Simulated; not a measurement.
# Scatterers in a As chain started as a strip of triangles

Which defect blocks the current most, and in which spin?

Method: DFT PBE, plane waves, PAW; relaxation of a chain's period, in the first sound run; inputs show where later runs differ.

## 1. Set-up

The cell holds 2 atoms: 2 As. Cell: a = 9.000 Å, b = 7.500 Å, c = 2.329 Å, α = 90.0°, β = 90.0°, γ = 90.0°. Vacuum lies along a and b. The structure's axis is c.

## 2. Relaxation of atoms and period

Band widths follow the bond lengths, so the chain is relaxed first. The atoms and the third cell vector are free; the box across stays fixed as vacuum. Moments are seeded so that a magnetic state can form if it lies lower. A Fermi-Dirac smearing is set since the result may be a metal. The pressure printed is a third of the stress's trace over the whole box, vacuum included; only the stress along the axis is relaxed.

input.yaml reads:

```yaml
crystal:
  lattice:
    - [9.0, 0.0, 0.0]
    - [0.0, 7.5, 0.0]
    - [0.0, 0.0, 2.32883]
  atoms:
    - { symbol: As, position: [0.389462222, 0.5, 0.0], spin: 0.3 }
    - { symbol: As, position: [0.610537778, 0.5, 0.5], spin: 0.3 }
magnetization:
  spin_polarized: true
kpoints:
  mp_grid: { grid: [1, 1, 35] }
scf:
  occupations: { method: fermi_dirac, width: 0.05 }
hamiltonian:
  xc: pbe
relax:
  cell: { fix: [a, b, alpha, beta, gamma] }
  max_steps: 60
```

The run is started by

```sh
$ dft run input.yaml --threads 4 --pin off --max-ram 8192MiB --backend cpu --events-out ev --progress --plain --runs-dir out
```

Numbers of over 12 decimals in the logs are rounded to 6 here.

Log:

```text
Engine: dft, aarch64-unknown-linux-gnu
Pseudopotentials: kind: paw
Pseudopotential: As, paw, valence charge 15, recommended cutoff 420 eV (normal), As.paw
Functional definition: PBE
  parameter kappa = 0.804
  parameter beta = 0.066725
  exchange = pbe_x(kappa = kappa, mu = beta*pi^2/3)
  correlation = pbe_c(beta = beta)
Crystal: 2 atoms, lattice volume = 157.196 Å³
Basis set: ecut = 420 eV, 3033 PW (Γ), exchange–correlation on 128×108×32 points (8 copies of the dense FFT grid, shifted against one another)
Bands: 20, of which v1, the nominal top of the filled ones, is band 15 counted from 1 (14 counted from 0)
Symmetry: 8 space group operations
Space group: Pmma (ITA 51), of the structure as read, at distance tolerance 5.4e-5 Å
Magnetic group: BNS 51.289 (UNI 387), of the structure as read, at distance tolerance 5.4e-5 Å
k-points: 18 of 35
Non-local potential: As, projectors of the file, l = 0: 2, l = 1: 2, l = 2: 3, l = 3: 1
PAW form: soft (Blöchl's): semilocal exchange-correlation on the pseudo side does not see the compensation charge
PAW one-centre angular grid: As, 590 points (default); XC on 64 Gauss nodes
Initial density: superposition of atomic densities (neutral atoms: chi_scale 0, normalization atom)
Starting moments: Σ|m| = 0.6 μB on 2 of 2 sites
Initial wavefunctions: pseudopotential atomic-orbital guess
Functional: x = pbe(κ = 0.804, μ = 0.219515), c = pbe(β = 0.066725)
iter 1 solved again at ethr=1.46e-3 eV; its pass at ethr=3.10e-3 eV (dr2=4.37e-1 eV) is discarded
SCF iter   1: F=—  HF=-9709.522969 eV  |F-HF|=—  |Δ(HF+E_count)|=         —  Δρ=1.36e-2 (↑1.36e-2 ↓1.36e-2)  dr2=4.53e-1  dr2_m=2.26e-1  M=0.018 μB ∫|m|=0.021 μB  β_m=0.30  ethr=1.46e-3  ⟨swp⟩=1.0  Hψ=4578  notcnv=0
preconditioner: auto → Resta (q_TF=auto, 2.070 Å⁻¹)  ε∞=1.8  [insulator: Δε(μ)=0.207 eV  Ē_g=9.793 eV  σ=0.050 eV  W_gap=0.76  n_scr=20 (ndim 8)  ℏωp=8.8 eV  f_vac=0.639  D(μ)=0.42/eV (n_scr^D=0)  ε∞_Penn≈1.8  vacuum switching on, ρ_ref=7.0e-3 e/Å³]
spin=Collinear: Resta preconditioning applied to the charge; magnetization (m = ρ↑ − ρ↓) channel mixes plain (no charge-response kernel on spin).
SCF iter   2: F=—  HF=-9709.443538 eV  |F-HF|=—  |Δ(HF+E_count)|=   7.94e-2  Δρ=9.64e-3 (↑9.64e-3 ↓9.28e-3)  dr2=1.51e-1  dr2_m=1.11e-1  M=0.023 μB ∫|m|=0.024 μB  β_m=0.30  ethr=1.46e-3  ⟨swp⟩=2.4  Hψ=1025  notcnv=0  defer=2
SCF iter   3: F=—  HF=-9709.419772 eV  |F-HF|=—  |Δ(HF+E_count)|=   2.38e-2  Δρ=6.54e-3 (↑6.54e-3 ↓6.13e-3)  dr2=1.88e-2  dr2_m=5.41e-2  M=0.040 μB ∫|m|=0.040 μB  β_m=0.30  ethr=5.04e-4  ⟨swp⟩=3.0  Hψ=1286  notcnv=0  defer=2
SCF iter   4: F=—  HF=-9709.424951 eV  |F-HF|=—  |Δ(HF+E_count)|=   5.18e-3  Δρ=4.53e-3 (↑4.27e-3 ↓4.53e-3)  dr2=1.41e-2  dr2_m=2.70e-2  M=0.026 μB ∫|m|=0.027 μB  β_m=0.30  ethr=6.27e-5  ⟨swp⟩=2.7  Hψ=1500  notcnv=0  defer=4
SCF iter   5: F=—  HF=-9709.423502 eV  |F-HF|=—  |Δ(HF+E_count)|=   1.45e-3  Δρ=3.08e-3 (↑3.04e-3 ↓3.08e-3)  dr2=1.52e-3  dr2_m=1.33e-2  M=0.025 μB ∫|m|=0.026 μB  β_m=0.30  ethr=4.69e-5  ⟨swp⟩=2.7  Hψ=1204  notcnv=0  defer=4
SCF iter   6: F=—  HF=-9709.424357 eV  |F-HF|=—  |Δ(HF+E_count)|=   8.55e-4  Δρ=2.16e-3 (↑2.14e-3 ↓2.16e-3)  dr2=2.89e-4  dr2_m=6.63e-3  M=0.019 μB ∫|m|=0.020 μB  β_m=0.30  ethr=5.05e-6  ⟨swp⟩=2.0  Hψ=1099  notcnv=0  defer=4
SCF iter   7: F=—  HF=-9709.424799 eV  |F-HF|=—  |Δ(HF+E_count)|=   4.42e-4  Δρ=1.52e-3 (↑1.51e-3 ↓1.52e-3)  dr2=1.67e-5  dr2_m=3.30e-3  M=0.016 μB ∫|m|=0.016 μB  β_m=0.30  ethr=9.63e-7  ⟨swp⟩=1.9  Hψ=865  notcnv=0  defer=4
Mixer restart at iter 7: flushing history
spin-set hold released at iteration 7 (site moments contracting): the magnetisation degrees of freedom join the quasi-Newton model from the next iteration; the mixer history was flushed
SCF iter   8: F=—  HF=-9709.425067 eV  |F-HF|=—  |Δ(HF+E_count)|=   2.68e-4  Δρ=1.07e-3 (↑1.07e-3 ↓1.07e-3)  dr2=3.40e-6  dr2_m=1.65e-3  M=0.013 μB ∫|m|=0.013 μB  β_m=0.65  ethr=5.55e-8  ⟨swp⟩=2.4  Hψ=1090  notcnv=0  defer=4
SCF iter   9: F=—  HF=-9709.425385 eV  |F-HF|=—  |Δ(HF+E_count)|=   3.18e-4  Δρ=5.73e-5 (↑4.55e-5 ↓5.73e-5)  dr2=5.37e-6  dr2_m=3.46e-6  M=0.003 μB ∫|m|=0.003 μB  β_m=0.66  ethr=1.13e-8  ⟨swp⟩=2.8  Hψ=1297  notcnv=0  defer=4
SCF iter  10: F=—  HF=-9709.425397 eV  |F-HF|=—  |Δ(HF+E_count)|=   1.23e-5  Δρ=3.22e-5 (↑3.22e-5 ↓2.66e-5)  dr2=1.11e-6  dr2_m=1.18e-6  M=0.002 μB ∫|m|=0.002 μB  β_m=0.71  ethr=1.13e-8  ⟨swp⟩=2.9  Hψ=1367  notcnv=0  defer=4
SCF iter  11: F=—  HF=-9709.425399 eV  |F-HF|=—  |Δ(HF+E_count)|=   1.44e-6  Δρ=1.61e-5 (↑1.45e-5 ↓1.61e-5)  dr2=1.13e-7  dr2_m=3.31e-7  M=0.001 μB ∫|m|=0.001 μB  β_m=0.86  ethr=3.69e-9  ⟨swp⟩=3.0  Hψ=1318  notcnv=0  defer=4
SCF iter  12: F=—  HF=-9709.425399 eV  |F-HF|=—  |Δ(HF+E_count)|=   5.69e-7  Δρ=7.64e-6 (↑6.65e-6 ↓7.64e-6)  dr2=2.80e-8  dr2_m=7.13e-8  M=0.000 μB ∫|m|=0.000 μB  β_m=0.79  ethr=3.33e-10  ⟨swp⟩=4.3  Hψ=2155  notcnv=0
SCF iter  13: F=—  HF=-9709.425399 eV  |F-HF|=—  |Δ(HF+E_count)|=   1.27e-7  Δρ=1.94e-6 (↑1.85e-6 ↓1.94e-6)  dr2=7.71e-10  dr2_m=5.11e-9  M=0.000 μB ∫|m|=0.000 μB  β_m=0.77  ethr=9.32e-11  ⟨swp⟩=4.0  Hψ=2105  notcnv=0
SCF iter  14: F=—  HF=-9709.425399 eV  |F-HF|=—  |Δ(HF+E_count)|=   1.15e-8  Δρ=2.56e-7 (↑2.52e-7 ↓2.56e-7)  dr2=9.94e-12  dr2_m=9.24e-11  M=0.000 μB ∫|m|=0.000 μB  β_m=0.88  ethr=2.57e-12  ⟨swp⟩=3.2  Hψ=1796  notcnv=0
SCF iter  15: F=-9709.425399 eV  HF=-9709.425399 eV  |F-HF|=1.82e-12  |Δ(HF+E_count)|=  2.95e-10  Δρ=2.45e-8 (↑2.45e-8 ↓2.43e-8)  dr2=2.35e-13  dr2_m=8.28e-13  M=0.000 μB ∫|m|=0.000 μB  ethr=1.00e-12  ⟨swp⟩=2.6  Hψ=1412  notcnv=0
WARN: the starting moments were not kept: the SCF closed with an absolute magnetisation of 1.9e-6 μB, where they sum to 0.6 μB in size (2 sites). That is at most 0.1 of that sum. Measured as dr2_m measures the in/out step, that magnetisation stands 4.1e-13 eV from none, at or under the dr2_threshold of 1.0e-7 eV: it is no larger than a step whose dr2_m would equal this threshold. The system may hold no moment; this S [...]
SCF 1 converged in 15 iterations: F = -9709.425399 eV  dr2 = 2.35e-13
  greatest PAW one-centre occupation: 0.999 electrons in one spin orbital (limit 2), on the As atom at site 1 (counted from 0), in its partial waves of l = 2
relax step   1: F+E_penalty+E_count = -9709.42539939 eV  Δ(F+E_penalty+E_count) = +0.000e0 eV  max|allowed force component| = 4.476e0 eV/Å  Δτ_max = 0.0000 Å  P = +7.959 GPa  Ω = 157.196 Å³  fix = [a, b, alpha, beta, gamma]  reactions: a +8.986, b +0.195 GPa  (15 SCF iters, dr2 threshold 1.00e-7 eV, accepted)
Crystal: 2 atoms, lattice volume = 164.885 Å³
[...]
the starting moments were not kept: the SCF closed with an absolute magnetisation of 1.2e-5 μB, where they sum to 0.6 μB in size (2 sites). That is at most 0.1 of that sum. Measured as dr2_m measures the in/out step, that magnetisation stands 1.4e-11 eV from none, at or under the dr2_threshold of 2.0e-7 eV: it is no larger than a step whose dr2_m would equal this threshold.
SCF 3 converged in 8 iterations: F = -9710.561387 eV  dr2 = 2.89e-11
relax step   3: F+E_penalty+E_count = -9710.56138658 eV  Δ(F+E_penalty+E_count) = -1.793e-1 eV  max|allowed force component| = 3.568e-1 eV/Å  Δτ_max = 0.0412 Å  P = +0.992 GPa  Ω = 169.517 Å³  energy of the carried Pulay correction = -5.256e-4 eV  fix = [a, b, alpha, beta, gamma]  reactions: a +0.605, b +0.220 GPa  (8 SCF iters, dr2 threshold 2.00e-7 eV, accepted)
[...]
relax step   4: F+E_penalty+E_count = -9710.59420813 eV  Δ(F+E_penalty+E_count) = -3.282e-2 eV  max|allowed force component| = 9.396e-2 eV/Å  Δτ_max = 0.0127 Å  P = +0.221 GPa  Ω = 172.706 Å³  energy of the carried Pulay correction = -6.553e-4 eV  fix = [a, b, alpha, beta, gamma]  reactions: a -0.364, b +0.220 GPa  (7 SCF iters, dr2 threshold 2.00e-7 eV, accepted)
[...]
relax step   5: F+E_penalty+E_count = -9710.59907385 eV  Δ(F+E_penalty+E_count) = -4.866e-3 eV  max|allowed force component| = 5.508e-2 eV/Å  Δτ_max = 0.0129 Å  P = -0.040 GPa  Ω = 175.108 Å³  energy of the carried Pulay correction = -7.514e-4 eV  fix = [a, b, alpha, beta, gamma]  reactions: a -0.049, b +0.216 GPa  (7 SCF iters, dr2 threshold 2.00e-7 eV, accepted)
[...]
relax step   6: F+E_penalty+E_count = -9710.59987251 eV  Δ(F+E_penalty+E_count) = -7.987e-4 eV  max|allowed force component| = 4.784e-3 eV/Å  Δτ_max = 0.0042 Å  P = +0.019 GPa  Ω = 174.456 Å³  energy of the carried Pulay correction = -7.254e-4 eV  fix = [a, b, alpha, beta, gamma]  reactions: a -0.173, b +0.217 GPa  (6 SCF iters, dr2 threshold 2.00e-7 eV, accepted)
[...]
relax step   7: F+E_penalty+E_count = -9710.60181725 eV  Δ(F+E_penalty+E_count) = -1.945e-3 eV  max|allowed force component| = 4.830e-3 eV/Å  Δτ_max = 0.0000 Å  P = +0.038 GPa  Ω = 174.456 Å³  fix = [a, b, alpha, beta, gamma]  reactions: a -0.168, b +0.223 GPa  stress off target by 5.86e-2 GPa on what of the cell is left free  SCF on the basis re-selected at this cell (its energy is not comparable with the rows above)  (6 SCF iters)
[...]
relax step   8: F+E_penalty+E_count = -9710.60183732 eV  Δ(F+E_penalty+E_count) = -2.006e-5 eV  max|allowed force component| = 1.487e-3 eV/Å  Δτ_max = 0.0005 Å  P = +0.023 GPa  Ω = 174.574 Å³  energy of the carried Pulay correction = -3.952e-6 eV  fix = [a, b, alpha, beta, gamma]  reactions: a -0.155, b +0.223 GPa  (5 SCF iters, dr2 threshold 8.57e-9 eV, accepted)
iter 1 solved again at ethr=1.33e-7 eV; its pass at ethr=3.10e-3 eV (dr2=3.99e-5 eV) is discarded
SCF iter   1: F=—  HF=-9710.601840 eV  |F-HF|=—  |Δ(HF+E_count)|=         —  Δρ=5.40e-7 (↑5.40e-7 ↓5.24e-7)  dr2=4.24e-10  dr2_m=8.24e-12  M=-0.000 μB ∫|m|=0.000 μB  β_m=0.30  ethr=1.33e-7  ⟨swp⟩=3.5  Hψ=5390  notcnv=0
eigensolver tolerance schedule: the retry pair's looser diagonalisation over-reported the residual by 94234.54 of it (diagonalisation noise at an unbounded share of the residual, at the tolerance the schedule requests for it); recorded, not acted on — ethr = c·dr2/N_el stays at c = 1.0e-1
preconditioner: auto → Resta (q_TF=auto, 2.034 Å⁻¹)  ε∞=1.9  [insulator: Δε(μ)=0.220 eV  Ē_g=9.388 eV  σ=0.050 eV  W_gap=0.80  n_scr=20 (ndim 8)  ℏωp=8.9 eV  f_vac=0.642  D(μ)=0.67/eV (n_scr^D=2)  ε∞_Penn≈1.9  vacuum switching on, ρ_ref=6.4e-3 e/Å³]
spin=Collinear: Resta preconditioning applied to the charge; magnetization (m = ρ↑ − ρ↓) channel mixes plain (no charge-response kernel on spin).
SCF iter   2: F=—  HF=-9710.601840 eV  |F-HF|=—  |Δ(HF+E_count)|=   1.47e-7  Δρ=3.52e-7 (↑3.47e-7 ↓3.52e-7)  dr2=1.46e-10  dr2_m=4.68e-12  M=-0.000 μB ∫|m|=0.000 μB  β_m=0.38  ethr=1.41e-12  ⟨swp⟩=4.7  Hψ=1899  notcnv=0
SCF iter   3: F=—  HF=-9710.601840 eV  |F-HF|=—  |Δ(HF+E_count)|=   2.75e-8  Δρ=2.04e-7 (↑2.04e-7 ↓2.01e-7)  dr2=4.10e-11  dr2_m=1.96e-12  M=-0.000 μB ∫|m|=0.000 μB  β_m=0.51  ethr=1.00e-12  ⟨swp⟩=2.6  Hψ=959  notcnv=0
SCF iter   4: F=-9710.601840 eV  HF=-9710.601840 eV  |F-HF|=1.39e-8  |Δ(HF+E_count)|=   7.82e-8  Δρ=5.60e-8 (↑5.60e-8 ↓5.25e-8)  dr2=5.30e-12  dr2_m=2.75e-13  M=-0.000 μB ∫|m|=0.000 μB  ethr=1.00e-12  ⟨swp⟩=8.1  Hψ=3329  notcnv=0
the starting moments were not kept: the SCF closed with an absolute magnetisation of 3.7e-7 μB, where they sum to 0.6 μB in size (2 sites). That is at most 0.1 of that sum. Measured as dr2_m measures the in/out step, that magnetisation stands 1.6e-14 eV from none, at or under the dr2_threshold of 2.0e-11 eV: it is no larger than a step whose dr2_m would equal this threshold.
SCF 9 converged in 4 iterations: F = -9710.601840 eV  dr2 = 5.30e-12
relax step   9: F+E_penalty+E_count = -9710.60184022 eV  Δ(F+E_penalty+E_count) = -2.902e-6 eV  max|allowed force component| = 1.484e-3 eV/Å  Δτ_max = 0.0000 Å  P = +0.023 GPa  Ω = 174.574 Å³  fix = [a, b, alpha, beta, gamma]  reactions: a -0.155, b +0.223 GPa  stress off target by 2.32e-3 GPa on what of the cell is left free  SCF on the basis re-selected at this cell (its energy is not comparable with the rows above)  (4 SCF iters)
basis re-selected at this cell: Δ(F+E_penalty+E_count) = -2.902e-6 eV, ΔP = -0.000 GPa vs the last step (what re-selecting the basis moved, of the pressure what is left beyond the Pulay correction that the steps carried, after the strain that the cell walked since its last selection, with what the two solves' SCF thresholds leave and, on support functions, any second-order correction that the steps lacked; it is no m [...]
SCF converged after 4 iterations
Magnetization: -0.0000 μB (15.0000 up, 15.0000 down)
Absolute magnetization: 0.0000 μB (∫|ρ↑−ρ↓|, with the PAW one-centre terms)
Spin contamination: 0.0000 ħ² per cell (⟨S²⟩ above its minimum at these occupations)
Per-site moments (μB) at R_I (Å): [(-2.6171412088072397e-8, 1.066839), (-2.617141217216275e-8, 1.066839)]
Free energy (F): -9710.601840 eV
Harris-Foulkes:  -9710.601840 eV  (|F-HF|=1.39e-8)
Internal energy: -9710.594912 eV  (E = F + TS)
E sigma→0 (E₀):  -9710.598376 eV
Entropy (-TS):   -0.006928 eV (-3.464 meV/atom)
Fermi energy:    -0.887156 eV
--- Per-component energies (eV) ---
  E_band       = -803.645306
  E_kinetic    = 202.917328
  E_local      = -8624.192100  (includes V_loc(G=0)·N_el)
  E_nonlocal   = -1341.773398
  E_hartree    = 4324.198702
  E_xc         = -156.592741
  E_vxc        = -155.727324  (∫ρ·V_xc dr)
  E_paw        = -3668.694228  (= ΣΔE_a)
  E_vpaw       = 466.732739  (= ΣTr[D̂ρ^β])
  E_aug_tail   = 0.000017  (compensation charges beyond the density's cutoff)
  E_ewald      = -446.458493
  E_smearing   = -0.006928  (= −TS)
  E_closure    = -0.000000  (closes the sum)
  Σ components = -9710.601840   (vs F -9710.601840, Δ=0.00e0)
--- Forces (eV/Å), atoms counted from 1 ---
  atom   1  As    -0.00148422    -0.00000000    -0.00000000
  atom   2  As     0.00148422     0.00000000     0.00000000
  max |Σ_I F_I| component: 2.17e-19 eV/Å
--- Stress (GPa, compression-positive) ---
       -0.155102       0.000000      -0.000000
        0.000000       0.222993       0.000000
       -0.000000       0.000000       0.002322
  P = ⅓ Tr σ = 0.0234 GPa (0.234 kbar)
--- Relaxed structure (7 steps of the walk, 7 accepted, 2 SCFs on fresh bases) ---
  F+E_penalty+E_count = -9710.60184022 eV   max|allowed force component| = 1.484e-3 eV/Å   (the final SCF, on the basis selected at the relaxed cell)
  cell:  # Å, volume = 174.5737 Å³
    - [9.0, 0, 0]
    - [0, 7.5, 0]
    - [0, 0, 2.586277]
  atoms:
    - { symbol: As, position: [0.374393, 0.500000, 0] }
    - { symbol: As, position: [0.625607, 0.500000, 0.5] }
```

Wall time 16 s (4 threads of Arm Neoverse V2, shared host); peak memory 0.5 GiB; 57 s of CPU time.

Relaxation path:

```csv
step,energy less that of the first step (eV),largest force component (eV/Å),pressure (GPa),volume (Å³)
1,0.0000,4.4763,7.96,157.20
2,-0.9567,1.4375,2.83,164.88
3,-1.1360,0.3568,0.99,169.52
4,-1.1688,0.0940,0.22,172.71
5,-1.1737,0.0551,-0.04,175.11
6,-1.1745,0.0048,0.02,174.46
7*,-1.1764,0.0048,0.04,174.46
8,-1.1764,0.0015,0.02,174.57
9*,-1.1764,0.0015,0.02,174.57
```

Relaxation steps marked * repeat the geometry before them on a plane-wave basis chosen anew for their cell, so energy and pressure can jump there.

Forces are held to the 8 operations that the run works with; a distortion that breaks them can't arise in this run.

```csv
cell as run,before,after,change
c (Å),2.329,2.586,+11.1 %
```

The atoms that moved most (Å, along periodic axes as changes of fractional coordinates times the final cell, across vacuum about the mean position):

```csv
atom,dx,dy,dz,length
As1,-0.136,0.000,0.000,0.136
As2,0.136,0.000,0.000,0.136
```

The relaxed structure:

```
As
1.0
     9.00000    0.00000    0.00000
     0.00000    7.50000    0.00000
     0.00000    0.00000    2.58628
As
2
Cartesian
  3.3695 3.7500 0.0000
  5.6305 3.7500 1.2931
```

Numbers from this step:

```yaml
energy_at_zero_smearing: -9710.5984 eV
cell_length_along_the_wire: 2.586 Å
```

The cell's length comes to 2.586 Å with no moment.

(Continued in part 2 of 3.)

[Logs are printed without paths, hosts, clocks, repeated set-up lines and the standing remarks that a program may print on its own settings, such as how far it seeks lower states.]

[Hosts, paths, dates, database ids (printed as entryN), source tags and the programs' standing remarks are cut or masked in the printed files.]
